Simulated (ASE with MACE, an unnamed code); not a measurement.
# Hydroxylated cristobalite(111): reaction with HCl against coverage

How does the energy per group change with coverage, and how much of it hangs on the level of theory?

Calculated with the unnamed code: Kohn-Sham DFT, PBE+D3(BJ), PAW (set soft_2), plane waves; cutoff 420 eV, fermi-dirac smearing of 0.025 eV (for the slabs). Every cell is relaxed with this functional, then solved at fixed geometry with r2SCAN+D4, PBE+D3(BJ) on a denser mesh, PBE, RPBE+D3(BJ) and HSE06+D3(BJ). Cutoffs: 420 eV for PBE+D3(BJ), PBE, RPBE+D3(BJ) and HSE06+D3(BJ); 500 eV for r2SCAN+D4.

**The cells**

The cell holds 60 atoms: 16 Si, 36 O and 8 H. Cell: a = 10.253 Å, b = 10.253 Å, c = 25.688 Å, α = 90.0°, β = 90.0°, γ = 120.0°. It derives from SiO2 (hydroxylated cristobalite(111)). The starting structure: Beta-cristobalite-type SiO2(111), 2 x 2 cells, two bilayers of Si, isolated silanols on both faces (lattice constants typed as starting values near PBE's), about 15 Å of vacuum, lower atoms held. Vacuum lies along c. 28 atoms are held.

- Hydroxylated cristobalite(111) with 1 of its OH changed to Cl: 1 top OH groups nearest the cell's middle replaced by Cl, eased by MACE.
- Hydroxylated cristobalite(111) with 2 of its OH changed to Cl: 2 top OH groups nearest the cell's middle replaced by Cl, eased by MACE.
- Hydroxylated cristobalite(111) with 3 of its OH changed to Cl: 3 top OH groups nearest the cell's middle replaced by Cl, eased by MACE.
- The other coverages are made alike.

Molecules sit alone in boxes of 12 to 13 Å, at Γ at every level, with a smearing of 0.01 eV.

The input of the single point on the relaxed bare surface:

```yaml
crystal:
  lattice:
    - [10.25305, 0.0, 0.0]
    - [-5.12652, 8.8794, 0.0]
    - [0.0, 0.0, 25.68755]
  atoms:
    - { symbol: Si, position: [0.9954, 0.98942, 0.12344] }
    - { symbol: Si, position: [0.32714, 0.1593, 0.16634] }
    - { symbol: Si, position: [0.31533, 0.17733, 0.28836] }
    - { symbol: Si, position: [0.16263, 0.35784, 0.32884] }
    [... 54 atom lines left out ...]
    - { symbol: O, position: [0.8215, 0.63595, 0.22709] }
    - { symbol: O, position: [0.71551, 0.75479, 0.29419] }
kpoints:
  mp_grid: { grid: [1, 1, 1] }
hamiltonian:
  xc: pbe
  dispersion: d3bj
scf:
  occupations: { method: fermi_dirac, width: 0.025 }
output:
  forces: true
  populations: true
  dos:
    method: { smearing: { sigma: 0.08 } }
    de: 0.1
    projected:
      site_lists:
        H: [H]
        O: [O]
        Si: [Si]
        slab: [... 60 sites ...]
  eigenvalues: true
  write_density: true
  write_potential: true
  volumetric_format: npy
```

| cell | formula | k-mesh | relaxation steps | gain on relaxing (eV) | free energy, PBE+D3(BJ) (eV) | Kohn-Sham gap (eV) | time of its runs on this page |
| --- | --- | --- | --- | --- | --- | --- | --- |
| hydroxylated cristobalite(111) | Si16H8O36 | 1×1×1 | 11 | 0.08 | -30786.442 | 5.39 | 6.4 min |
| hydroxylated cristobalite(111) with 1 of its OH changed to Cl | Si16H7ClO35 | 1×1×1 | 8 | 0.08 | -31283.433 | 5.46 | 5.8 min |
| hydroxylated cristobalite(111) with 2 of its OH changed to Cl | Si16H6Cl2O34 | 1×1×1 | 9 | 0.07 | -31780.393 | 5.50 | 5.8 min |
| hydroxylated cristobalite(111) with 3 of its OH changed to Cl | Si16H5Cl3O33 | 1×1×1 | 9 | 0.07 | -32277.361 | 5.53 | 5.9 min |
| hydroxylated cristobalite(111) with 4 of its OH changed to Cl | Si16H4Cl4O32 | 1×1×1 | 5 | 0.05 | -32774.297 | 5.53 | 5.2 min |
| H2O | H2O | 1×1×1 | 4 | 0.15 | -599.231 | 6.23 | 32 s |
| HCl | HCl | 1×1×1 | 4 | 0.03 | -1096.239 | 6.80 | 32 s |

The gap is that between the highest filled and lowest empty Kohn-Sham level; a dash marks none computed or no clear gap. Times come from shared hosts and are rough.

**Reaction energies**

Products less reactants, from the free energies above and their like at the other levels, in eV per group:

```
                                   change  PBE+D3(BJ)  r2SCAN+D4  PBE+D3(BJ), denser mesh   PBE  RPBE+D3(BJ)  HSE06+D3(BJ)
1 x (surface OH + HCl → surface Cl + H2O)        0.02       0.10                     0.02  0.08        -0.16          0.03
2 x (surface OH + HCl → surface Cl + H2O)        0.03       0.11                     0.03  0.09        -0.14          0.04
3 x (surface OH + HCl → surface Cl + H2O)        0.03       0.11                     0.03  0.10        -0.14          0.04
4 x (surface OH + HCl → surface Cl + H2O)        0.04       0.12                     0.04  0.10        -0.12          0.04
```

Worked for the first row at PBE+D3(BJ): (-31283.433) + (-599.231) − (-30786.442) − (-1096.239) = 0.017 eV (from unrounded energies).

**What the relaxations did**

Bonds are pairs closer than 1.18 times the sum of covalent radii; a bond counts as made or broken only if it crosses from under that bound to over 1.3 times, or back. All concern the added atoms.

| cell | bonds to the surface at the end | nearest contact (Å) | made in DFT | broken in DFT | largest move (Å) |
| --- | --- | --- | --- | --- | --- |
| hydroxylated cristobalite(111) with 1 of its OH changed to Cl | 1 Cl–Si | Cl–Si 2.05 | none | none | 0.40 |
| hydroxylated cristobalite(111) with 2 of its OH changed to Cl | 2 Cl–Si | Cl–Si 2.05 | none | none | 0.37 |
| hydroxylated cristobalite(111) with 3 of its OH changed to Cl | 3 Cl–Si | Cl–Si 2.04 | none | none | 0.38 |
| hydroxylated cristobalite(111) with 4 of its OH changed to Cl | 4 Cl–Si | Cl–Si 2.04 | none | none | 0.18 |

**Findings**

At PBE+D3(BJ) the energy per group goes from 0.02 eV at 1 to 0.04 eV at 4 groups. The energy of adding a further group, from differences of neighbouring rows, lies between 0.04 and 0.07 eV, and the last interval gives 0.07 eV. For the last row, at the same geometries the levels give -0.12 (RPBE+D3(BJ)) to 0.12 eV per group (r2SCAN+D4), so its sign hangs on the level, the denser mesh leaves it within 0.01 eV per group and the D3 term supplies -0.06 eV per group of it.

Limits: These are static energies with no barriers, zero-point energy or heat. All slabs, the starting one too, were first eased by a machine-learned potential, and one starting arrangement a cell was relaxed; others may lie lower. Only one face is changed, and the cells carry no dipole correction. Levels with D3 or D4 differ in the size of their dispersion terms as well as in the functional. In some runs the program notes that the exchange-correlation potential is rough where the density is thin.

Measured cost of this study's runs, whether or not they are used above, on shared hosts:

| program | run | level | atoms | k-mesh | cutoff | hardware | runs | wall time |
| --- | --- | --- | --- | --- | --- | --- | --- | --- |
| unnamed code | SCF | PBE+D3(BJ) | 2 to 60 | 1×1×1 to 2×2×1 | 420 eV | 4 threads of Arm Neoverse V1 | 8 | 1.5 to 35 s each |
| unnamed code | relaxation of atoms | PBE+D3(BJ) | 2 to 60 | 1×1×1 | 420 eV | 4 threads of Arm Neoverse V1 | 7 | 4.5 to 92 s each |
| unnamed code | SCF and DOS | PBE+D3(BJ) | 2 to 60 | 1×1×1 | 420 eV | 4 threads of Arm Neoverse V1 | 7 | 1.6 to 18 s each |
| unnamed code | SCF | r2SCAN+D4 | 2 to 60 | 1×1×1 | 500 eV | 4 threads of Arm Neoverse V1 | 7 | 15 to 49 s each |
| unnamed code | SCF | PBE | 2 to 60 | 1×1×1 | 420 eV | 4 threads of Arm Neoverse V1 | 7 | 1.6 to 11 s each |
| unnamed code | SCF | RPBE+D3(BJ) | 2 to 60 | 1×1×1 | 420 eV | 4 threads of Arm Neoverse V1 | 7 | 1.6 to 11 s each |
| unnamed code | SCF | HSE06+D3(BJ) | 2 to 60 | 1×1×1 | 420 eV | 4 threads of Arm Neoverse V1 | 7 | 4.7 s to 2.6 min each |

[Logs are printed without paths, hosts, clocks, repeated set-up lines and the standing remarks that a program may print on its own settings, such as how far it seeks lower states.]

[Hosts, paths, dates, database ids (printed as entryN), source tags and the programs' standing remarks are cut or masked in the printed files.]
